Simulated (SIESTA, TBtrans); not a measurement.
# 1 layer of LiF(001) between Al(100) leads: electron transport, first of a series, part 3 of 4

How does the conductance change along a series of junctions, the first being 1 layer of LiF(001) between Al(100) leads? The current runs along the third cell vector; the first and last atoms are layers of the leads.

SIESTA 5.4.2 and TBtrans 5.4.2; PBE, numerical atomic orbitals (DZP), PseudoDojo norm-conserving files converted to PSML; Green functions with half-infinite leads (the session's first sound run).

So far, conductance (G₀): step 4 (T(E) at 0 V, 15 atoms, case layers 1) 0.0647; step 6 (16 atoms, case layers 2) 0.00362; step 8 (19 atoms, case layers 3) 7.0e-4.

## (9) Self-consistent junction, 0 V, 20 atoms, case layers 4

This step: PBE, numerical atomic orbitals (DZP), PseudoDojo norm-conserving files converted to PSML; periodic run of the junction (SIESTA 5.4.2).

System of this step: 4 layers of LiF(001) between Al(100) leads. The cell holds 20 atoms: 12 Al, 4 F and 4 Li. Cell: a = 2.857 Å, b = 2.857 Å, c = 33.510 Å, α = 90.0°, β = 90.0°, γ = 90.0°. Regions: left electrode layer, 4 atoms (4 Al); scattering region, 12 atoms (4 Al, 4 F and 4 Li); right electrode layer, 4 atoms (4 Al). The structure's axis is c.

Changed here: layers 4.

DEV.fdf

```
SystemLabel DEV
NumberOfAtoms 20
NumberOfSpecies 3
%block ChemicalSpeciesLabel
  1 13 Al
  2 9 F
  3 3 Li
%endblock ChemicalSpeciesLabel
LatticeConstant 1.0 Ang
%block LatticeVectors
  2.856711 0.000000 0.000000
  0.000000 2.856711 0.000000
  0.000000 0.000000 33.510000
%endblock LatticeVectors
AtomicCoordinatesFormat Ang
%block AtomicCoordinatesAndAtomicSpecies
  0.000000 0.000000 1.010000 1
  1.428356 1.428356 3.030000 1
  0.000000 0.000000 5.050000 1
  1.428356 1.428356 7.070000 1
  0.000000 0.000000 9.090000 1
  1.428356 1.428356 11.110000 1
  1.428356 1.428356 13.710000 2
  0.000000 0.000000 13.710000 3
  0.000000 0.000000 15.740000 2
  1.428356 1.428356 15.740000 3
  1.428356 1.428356 17.770000 2
  0.000000 0.000000 17.770000 3
  0.000000 0.000000 19.800000 2
  1.428356 1.428356 19.800000 3
  0.000000 0.000000 22.400000 1
  1.428356 1.428356 24.420000 1
  0.000000 0.000000 26.440000 1
  1.428356 1.428356 28.460000 1
  0.000000 0.000000 30.480000 1
  1.428356 1.428356 32.500000 1
%endblock AtomicCoordinatesAndAtomicSpecies
XC.Functional GGA
XC.Authors PBE
PAO.BasisSize DZP
PAO.EnergyShift 0.01 Ry
PAO.SplitNorm 0.15
Mesh.Cutoff 300 Ry
ElectronicTemperature 300 K
Spin non-polarized
MaxSCFIterations 200
SCF.MustConverge true
SCF.DM.Tolerance 0.0001
SCF.H.Tolerance 0.001 eV
SCF.Mixer.Method Pulay
SCF.Mixer.Weight 0.05
SCF.Mixer.History 10
WriteMullikenPop 1
PAO.Polarization.NonPerturbative true
%block kgrid.MonkhorstPack
  10 0 0 0.0
  0 10 0 0.0
  0 0 2 0.0
%endblock kgrid.MonkhorstPack
%block TS.Elecs
  Left
  Right
%endblock TS.Elecs
%block TS.Elec.Left
  HS ELEC.TSHS
  DM-init bulk
  chemical-potential Left
  semi-inf-direction -A3
  electrode-position 1
  bulk true
  Eta 0.0001 eV
  Out-of-core true
  tbt.Out-of-core false
%endblock TS.Elec.Left
%block TS.Elec.Right
  HS ELEC.TSHS
  DM-init bulk
  chemical-potential Right
  semi-inf-direction +A3
  electrode-position end -1
  bulk true
  Eta 0.0001 eV
  Out-of-core true
  tbt.Out-of-core false
%endblock TS.Elec.Right
%block TS.ChemPots
  Left
  Right
%endblock TS.ChemPots
%block TS.ChemPot.Left
  mu V/2
  contour.eq
    begin
      C-Left
      T-Left
    end
%endblock TS.ChemPot.Left
%block TS.Contour.C-Left
  part circle
  from -70.0 eV + V/2 to -10 kT + V/2
  points 40
  method g-legendre
%endblock TS.Contour.C-Left
%block TS.Contour.T-Left
  part tail
  from prev to inf
  points 10
  method g-fermi
%endblock TS.Contour.T-Left
%block TS.ChemPot.Right
  mu -V/2
  contour.eq
    begin
      C-Right
      T-Right
    end
%endblock TS.ChemPot.Right
%block TS.Contour.C-Right
  part circle
  from -70.0 eV - V/2 to -10 kT - V/2
  points 40
  method g-legendre
%endblock TS.Contour.C-Right
%block TS.Contour.T-Right
  part tail
  from prev to inf
  points 10
  method g-fermi
%endblock TS.Contour.T-Right
TS.Elecs.Neglect.Principal true
TS.Contours.Eq.Pole 2.5 eV
%block TS.Contours.nEq
  neq
%endblock TS.Contours.nEq
%block TS.Contour.nEq.neq
  part line
  from -|V|/2 - 5 kT to |V|/2 + 5 kT
  delta 0.02 eV
  method mid-rule
%endblock TS.Contour.nEq.neq
Diag.ParallelOverK true
SaveElectrostaticPotential true
DM.UseSaveDM true
SolutionMethod diagon
TS.HS.Save true
```

Started as:

```bash
OMP_NUM_THREADS=1 mpirun -n 4 siesta DEV.fdf > s3.scf0.out
```

The program printed:

```text
[...]
initatomlists: Number of atoms, orbitals, and projectors:     20   232   300
siesta: k-grid: Number of k-points = 116
Attempting to read DM from file... Failed...
InitMesh: MESH = 30 x 30 x 360 = 324000
[...]
iscf     Eharris(eV)        E_KS(eV)     FreeEng(eV)     dDmax    Ef(eV) dHmax(eV)
[...]
scf:   19    -4233.607251    -4233.607251    -4233.619920  0.000105 -5.213319  0.003812
   scf:   20    -4233.607250    -4233.607250    -4233.619920  0.000072 -5.213262  0.003221
   scf:   21    -4233.607250    -4233.607250    -4233.619920  0.000102 -5.213056  0.001476
   scf:   22    -4233.607251    -4233.607251    -4233.619920  0.000045 -5.213023  0.000823
[...]
SCF Convergence by DM+H criterion
max |DM_out - DM_in|         :     0.0000452676
max |H_out - H_in|      (eV) :     0.0008230533
SCF cycle converged after 22 iterations
siesta:         Total =   -4233.607251
siesta:         Fermi =      -5.213023
Job completed
```

Wall time 84 s (4 MPI ranks of Arm Neoverse V2, shared host); peak memory 1.2 GiB.

Counted from each run's Fermi level, the end layer's on-site energies lie 0.0082 eV from those of the bulk electrode, a small step on average.

## (10) Transmission at zero bias, 20 atoms, case layers 4

This step: PBE, numerical atomic orbitals (DZP), PseudoDojo norm-conserving files converted to PSML; Hamiltonian of the periodic cell between leads' self-energies (TBtrans 5.4.2).

TBT.fdf

```
TS.Voltage 0 eV
TBT.HS DEV.TSHS
%block TBT.k
  18 0 0 0.0
  0 18 0 0.0
  0 0 1 0.0
%endblock TBT.k
%block TBT.Contour.line
  from -1.02 eV to 1.02 eV
  delta 0.04 eV
  method mid-rule
%endblock TBT.Contour.line
TBT.T.Bulk true
TBT.DOS.Gf true
TBT.T.Eig 0
TBT.Elecs.Eta 0.0001 eV
%include DEV.fdf
```

Started as:

```bash
OMP_NUM_THREADS=1 mpirun -n 4 tbtrans TBT.fdf > s3.tbt0.out
```

The program printed:

```text
[set-up: chosen lines alone; mixer, timer, moment and ruler lines and repeats of a warning are left out throughout]
                           *  WELCOME TO TBtrans  *
reinit: Reading from file TBT.fdf
reinit: System Label: DEV
tbt: Number of transport k-points = 164
tbt: Electronic temperature (reference)             =  300.0000 K
tbt: No applied bias
tbt:           >> Electrodes <<
tbt: >> Left
tbt:   Chemical shift                               =    0.000000 eV
tbt:   Electronic temperature                       =  300.000000 K
[...]
tbt:   Chemical shift                               =    0.000000 eV
tbt:   Electronic temperature                       =  300.000000 K
tbt:   Electrode self-energy imaginary Eta          =  0.1000E-03 eV
ts:              >> TBtrans contour <<
 Left principal cell is perfect!
 Right principal cell is perfect!
Region (12): [A]-device
  [ 5 -- 16 ]
  [ 1 -- 4 ]
  [ 17 -- 20 ]
  [ 12 -- 16 ]
Region (3): [TRI] device region
tbt: [memory] sum of electrode and sparse: 11.686 MB
tbt: Estimated file size of DEV.TBT.nc: 7.508 MB
[...]
Currents (ensure entire Fermi function window):
Left -> Right, V [V] / I [A]:  0.00000     V /  0.00000     A
Left -> Right, V [V] / P [W]:  0.00000     V /  0.00000     W
```

Elapsed: 43 s, on 4 MPI ranks; peak memory 0.25 GiB.

One spin. The transmission by energy, zero at the Fermi level:

energy (eV), log10 transmission and a bar from the least value:
```
   -1.000       -5.7 #
   -0.920       -5.7 #
   -0.880       -5.2 ######
   -0.800       -5.6 ##
   -0.720       -5.7 #
   -0.640       -5.6 ##
   -0.600       -5.2 #######
   -0.520       -5.7 #
   -0.440       -5.7 #
   -0.360       -5.1 ########
   -0.320       -5.7 
   -0.240       -5.7 
   -0.160       -3.4 ##############################
   -0.120       -5.6 ##
   -0.040       -5.7 #
    0.000       -4.9 ###########
    0.040       -5.7 
    0.120       -5.7 
    0.160       -5.7 
    0.240       -5.7 #
    0.320       -5.4 ####
    0.360       -5.7 #
    0.440       -5.6 ##
    0.520       -5.3 #####
    0.600       -3.8 ########################
    0.640       -5.2 #######
    0.720       -5.4 ####
    0.800       -4.6 ###############
    0.880       -5.3 ######
    0.920       -5.3 ######
    1.000       -5.2 #######
```

The conductance is 5.5e-6 G0, 8.6e-5 times that of the case layers 1. That is a thermal mean; T at the Fermi level itself gives 1.2e-5 G0, and T(E) is not smooth near it. One point of the energy grid, at -0.00 eV, carries about 60 % of the thermally weighted sum, so the grid doesn't resolve T(E) there and the value is uncertain. Per area that is a resistance of 190 Ω µm².

## (11) Self-consistent junction, 0 V, 23 atoms, case layers 5

This step: PBE, numerical atomic orbitals (DZP), PseudoDojo norm-conserving files converted to PSML; periodic run of the junction (SIESTA 5.4.2).

System of this step: 5 layers of LiF(001) between Al(100) leads. The cell holds 23 atoms: 13 Al, 5 F and 5 Li. Cell: a = 2.857 Å, b = 2.857 Å, c = 37.560 Å, α = 90.0°, β = 90.0°, γ = 90.0°. Regions: left electrode layer, 4 atoms (4 Al); scattering region, 15 atoms (5 Al, 5 F and 5 Li); right electrode layer, 4 atoms (4 Al). The structure's axis is c.

Changed here: layers 5.

Edit DEV.fdf of step 9 so:

```diff
@@ -1,3 +1,3 @@
 SystemLabel DEV
-NumberOfAtoms 20
+NumberOfAtoms 23
 NumberOfSpecies 3
@@ -12,3 +12,3 @@
   0.000000 2.856711 0.000000
-  0.000000 0.000000 33.510000
+  0.000000 0.000000 37.560000
 %endblock LatticeVectors
@@ -30,8 +30,11 @@
   1.428356 1.428356 19.800000 3
-  0.000000 0.000000 22.400000 1
-  1.428356 1.428356 24.420000 1
-  0.000000 0.000000 26.440000 1
-  1.428356 1.428356 28.460000 1
-  0.000000 0.000000 30.480000 1
-  1.428356 1.428356 32.500000 1
+  1.428356 1.428356 21.830000 2
+  0.000000 0.000000 21.830000 3
+  1.428356 1.428356 24.430000 1
+  0.000000 0.000000 26.450000 1
+  1.428356 1.428356 28.470000 1
+  0.000000 0.000000 30.490000 1
+  1.428356 1.428356 32.510000 1
+  0.000000 0.000000 34.530000 1
+  1.428356 1.428356 36.550000 1
 %endblock AtomicCoordinatesAndAtomicSpecies
```

Started as:

```bash
OMP_NUM_THREADS=1 mpirun -n 4 siesta DEV.fdf > s4.scf0.out
```

The program printed:

```text
[...]
initatomlists: Number of atoms, orbitals, and projectors:     23   264   339
siesta: k-grid: Number of k-points = 116
Attempting to read DM from file... Failed...
InitMesh: MESH = 30 x 30 x 400 = 360000
[...]
iscf     Eharris(eV)        E_KS(eV)     FreeEng(eV)     dDmax    Ef(eV) dHmax(eV)
[...]
scf:   21    -5166.574176    -5166.574175    -5166.587617  0.000046 -5.337468  0.001887
   scf:   22    -5166.574175    -5166.574175    -5166.587617  0.000019 -5.337459  0.001643
   scf:   23    -5166.574176    -5166.574175    -5166.587617  0.000049 -5.337432  0.001095
   scf:   24    -5166.574174    -5166.574175    -5166.587617  0.000036 -5.337453  0.000776
[...]
SCF Convergence by DM+H criterion
max |DM_out - DM_in|         :     0.0000355743
max |H_out - H_in|      (eV) :     0.0007758570
SCF cycle converged after 24 iterations
siesta:         Total =   -5166.574175
siesta:         Fermi =      -5.337453
Job completed
```

Wall time 1.8 min (4 MPI ranks); peak memory 1.3 GiB.

Counted from each run's Fermi level, the end layer's on-site energies lie 0.023 eV from those of the bulk electrode, a small step on average.

## (12) T(E) at 0 V, 23 atoms, case layers 5

This step: PBE, numerical atomic orbitals (DZP), PseudoDojo norm-conserving files converted to PSML; Hamiltonian of the periodic cell between leads' self-energies (TBtrans 5.4.2).

TBT.fdf is that of step 10.

Started as:

```bash
OMP_NUM_THREADS=1 mpirun -n 4 tbtrans TBT.fdf > s4.tbt0.out
```

The program printed:

```text
[set-up: chosen lines alone; mixer, timer, moment and ruler lines and repeats of a warning are left out throughout]
                           *  WELCOME TO TBtrans  *
reinit: Reading from file TBT.fdf
reinit: System Label: DEV
tbt: Number of transport k-points = 164
tbt: Electronic temperature (reference)             =  300.0000 K
tbt: No applied bias
tbt:           >> Electrodes <<
tbt: >> Left
tbt:   Chemical shift                               =    0.000000 eV
tbt:   Electronic temperature                       =  300.000000 K
[...]
tbt:   Chemical shift                               =    0.000000 eV
tbt:   Electronic temperature                       =  300.000000 K
tbt:   Electrode self-energy imaginary Eta          =  0.1000E-03 eV
ts:              >> TBtrans contour <<
 Left principal cell is perfect!
 Right principal cell is perfect!
Region (15): [A]-device
  [ 5 -- 19 ]
  [ 1 -- 4 ]
  [ 20 -- 23 ]
  [ 16 -- 19 ]
Region (3): [TRI] device region
tbt: [memory] sum of electrode and sparse: 12.802 MB
tbt: Estimated file size of DEV.TBT.nc: 8.529 MB
[...]
Currents (ensure entire Fermi function window):
Left -> Right, V [V] / I [A]:  0.00000     V /  0.00000     A
Left -> Right, V [V] / P [W]:  0.00000     V /  0.00000     W
```

It took 45 s on 4 MPI ranks; peak memory 0.25 GiB.

One spin. Table of transmission by energy, zero at the Fermi level:

```csv
energy (eV),transmission
-1.000,1.2e-6
-0.920,2.6e-7
-0.880,3.1e-5
-0.800,9.2e-4
-0.720,3.3e-7
-0.640,3.7e-7
-0.600,1.4e-6
-0.520,3.4e-7
-0.440,3.2e-7
-0.360,3.9e-7
-0.320,8.1e-7
-0.240,3.4e-7
-0.160,2.6e-6
-0.120,1.7e-6
-0.040,5.1e-7
0.000,4.5e-7
0.040,8.9e-7
0.120,5.5e-7
0.160,5.7e-7
0.240,7.2e-7
0.320,4.1e-4
0.360,8.9e-7
0.440,9.3e-7
0.520,1.1e-6
0.600,3.3e-6
0.640,3.9e-6
0.680,1.2e-4
0.720,1.6e-6
0.800,2.3e-6
0.880,2.1e-6
0.920,2.2e-6
1.000,2.5e-6
```

The conductance is 2.8e-6 G0, 4.3e-5 times that of the case layers 1. That is a thermal mean; T at the Fermi level itself gives 4.5e-7 G0, and T(E) is not smooth near it. One point of the energy grid, at -0.08 eV, carries about 76 % of the thermally weighted sum, so the grid doesn't resolve T(E) there and the value is uncertain. Per area that is a resistance of 381 Ω µm².

## (13) Self-consistent junction, 0 V, 24 atoms, case layers 6

This step: PBE, numerical atomic orbitals (DZP), PseudoDojo norm-conserving files converted to PSML; periodic run of the junction (SIESTA 5.4.2).

System of this step: 6 layers of LiF(001) between Al(100) leads. The cell holds 24 atoms: 12 Al, 6 F and 6 Li. Its edges and angles: a = 2.857 Å, b = 2.857 Å, c = 37.570 Å, α = 90.0°, β = 90.0°, γ = 90.0°. Regions: left electrode layer, 4 atoms (4 Al); scattering region, 16 atoms (4 Al, 6 F and 6 Li); right electrode layer, 4 atoms (4 Al). The structure's axis is c.

Changed here: layers 6.

Edit DEV.fdf of step 11 so:

```diff
@@ -1,3 +1,3 @@
 SystemLabel DEV
-NumberOfAtoms 23
+NumberOfAtoms 24
 NumberOfSpecies 3
@@ -12,3 +12,3 @@
   0.000000 2.856711 0.000000
-  0.000000 0.000000 37.560000
+  0.000000 0.000000 37.570000
 %endblock LatticeVectors
@@ -32,9 +32,10 @@
   0.000000 0.000000 21.830000 3
-  1.428356 1.428356 24.430000 1
-  0.000000 0.000000 26.450000 1
-  1.428356 1.428356 28.470000 1
-  0.000000 0.000000 30.490000 1
-  1.428356 1.428356 32.510000 1
-  0.000000 0.000000 34.530000 1
-  1.428356 1.428356 36.550000 1
+  0.000000 0.000000 23.860000 2
+  1.428356 1.428356 23.860000 3
+  0.000000 0.000000 26.460000 1
+  1.428356 1.428356 28.480000 1
+  0.000000 0.000000 30.500000 1
+  1.428356 1.428356 32.520000 1
+  0.000000 0.000000 34.540000 1
+  1.428356 1.428356 36.560000 1
 %endblock AtomicCoordinatesAndAtomicSpecies
```

Started as:

```bash
OMP_NUM_THREADS=1 mpirun -n 4 siesta DEV.fdf > s5.scf0.out
```

The program printed:

```text
[...]
initatomlists: Number of atoms, orbitals, and projectors:     24   270   342
siesta: k-grid: Number of k-points = 116
Attempting to read DM from file... Failed...
InitMesh: MESH = 30 x 30 x 400 = 360000
[...]
iscf     Eharris(eV)        E_KS(eV)     FreeEng(eV)     dDmax    Ef(eV) dHmax(eV)
[...]
scf:   21    -5973.739804    -5973.739804    -5973.752474  0.000054 -5.475808  0.003390
   scf:   22    -5973.739804    -5973.739804    -5973.752474  0.000030 -5.475743  0.002804
   scf:   23    -5973.739804    -5973.739804    -5973.752474  0.000048 -5.475758  0.001207
   scf:   24    -5973.739804    -5973.739804    -5973.752474  0.000026 -5.475700  0.000936
[...]
SCF Convergence by DM+H criterion
max |DM_out - DM_in|         :     0.0000262913
max |H_out - H_in|      (eV) :     0.0009358277
SCF cycle converged after 24 iterations
siesta:         Total =   -5973.739804
siesta:         Fermi =      -5.475700
Job completed
```

It took 1.9 min on 4 MPI ranks; peak memory 1.3 GiB.

Counted from each run's Fermi level, the end layer's on-site energies lie 0.0083 eV from those of the bulk electrode, a small step on average.

## (14) Transmission at zero bias, 24 atoms, case layers 6

This step: PBE, numerical atomic orbitals (DZP), PseudoDojo norm-conserving files converted to PSML; Hamiltonian of the periodic cell between leads' self-energies (TBtrans 5.4.2).

TBT.fdf is that of step 12.

Started as:

```bash
OMP_NUM_THREADS=1 mpirun -n 4 tbtrans TBT.fdf > s5.tbt0.out
```

The program printed:

```text
[set-up: chosen lines alone; mixer, timer, moment and ruler lines and repeats of a warning are left out throughout]
                           *  WELCOME TO TBtrans  *
reinit: Reading from file TBT.fdf
reinit: System Label: DEV
tbt: Number of transport k-points = 164
tbt: Electronic temperature (reference)             =  300.0000 K
tbt: No applied bias
tbt:           >> Electrodes <<
tbt: >> Left
tbt:   Chemical shift                               =    0.000000 eV
tbt:   Electronic temperature                       =  300.000000 K
[...]
tbt:   Chemical shift                               =    0.000000 eV
tbt:   Electronic temperature                       =  300.000000 K
tbt:   Electrode self-energy imaginary Eta          =  0.1000E-03 eV
ts:              >> TBtrans contour <<
 Left principal cell is perfect!
 Right principal cell is perfect!
Region (16): [A]-device
  [ 5 -- 20 ]
  [ 1 -- 4 ]
  [ 21 -- 24 ]
  [ 16 -- 20 ]
Region (3): [TRI] device region
tbt: [memory] sum of electrode and sparse: 12.690 MB
tbt: Estimated file size of DEV.TBT.nc: 8.720 MB
[...]
Currents (ensure entire Fermi function window):
Left -> Right, V [V] / I [A]:  0.00000     V /  0.00000     A
Left -> Right, V [V] / P [W]:  0.00000     V /  0.00000     W
```

The job ended after 45 s (4 MPI ranks; peak memory 0.27 GiB).

One spin. Transmission against energy, zero at the Fermi level:

energy (eV), transmission and a bar:
```
   -1.000    0.00000 
   -0.960    0.00000 
   -0.880    0.00000 
   -0.840    0.00000 
   -0.800    0.00000 
   -0.760    0.00000 #####
   -0.720    0.00000 
   -0.680    0.00000 
   -0.640    0.00000 
   -0.560    0.00000 ##
   -0.520    0.00000 
   -0.440    0.00000 
   -0.400    0.00000 
   -0.360    0.00000 #
   -0.280    0.00000 
   -0.240    0.00000 
   -0.200    0.00000 
   -0.160    0.00001 ########################
   -0.120    0.00000 
   -0.080    0.00000 #
   -0.040    0.00000 #
    0.000    0.00001 ##############################
    0.040    0.00000 #
    0.080    0.00000 #
    0.120    0.00000 #
    0.200    0.00000 #
    0.240    0.00000 #
    0.280    0.00000 #
    0.360    0.00000 #
    0.400    0.00000 #
    0.440    0.00000 #
    0.520    0.00000 ##
    0.560    0.00000 ########
    0.640    0.00000 ##
    0.680    0.00000 ##
    0.720    0.00000 ##
    0.800    0.00000 ##
    0.840    0.00000 ##
    0.880    0.00000 ###
    0.960    0.00000 ###
    1.000    0.00000 ###
```

The conductance is 1.6e-6 G0, 2.4e-5 times that of the case layers 1. That is a thermal mean; T at the Fermi level itself gives 7.6e-6 G0, and T(E) is not smooth near it. One point of the energy grid, at -0.00 eV, carries about 95 % of the thermally weighted sum, so the grid doesn't resolve T(E) there and the value is uncertain. Per area that is a resistance of 672 Ω µm².

(Part 3 of 4 ends here.)

[Logs are printed without paths, hosts, clocks, repeated set-up lines and the standing remarks that a program may print on its own settings, such as how far it seeks lower states.]

[Hosts, paths, dates, database ids (printed as entryN), source tags and the programs' standing remarks are cut or masked in the printed files.]

[The hand estimate by Mott's formula is printed only where it lies within 25 % of the full integral.]
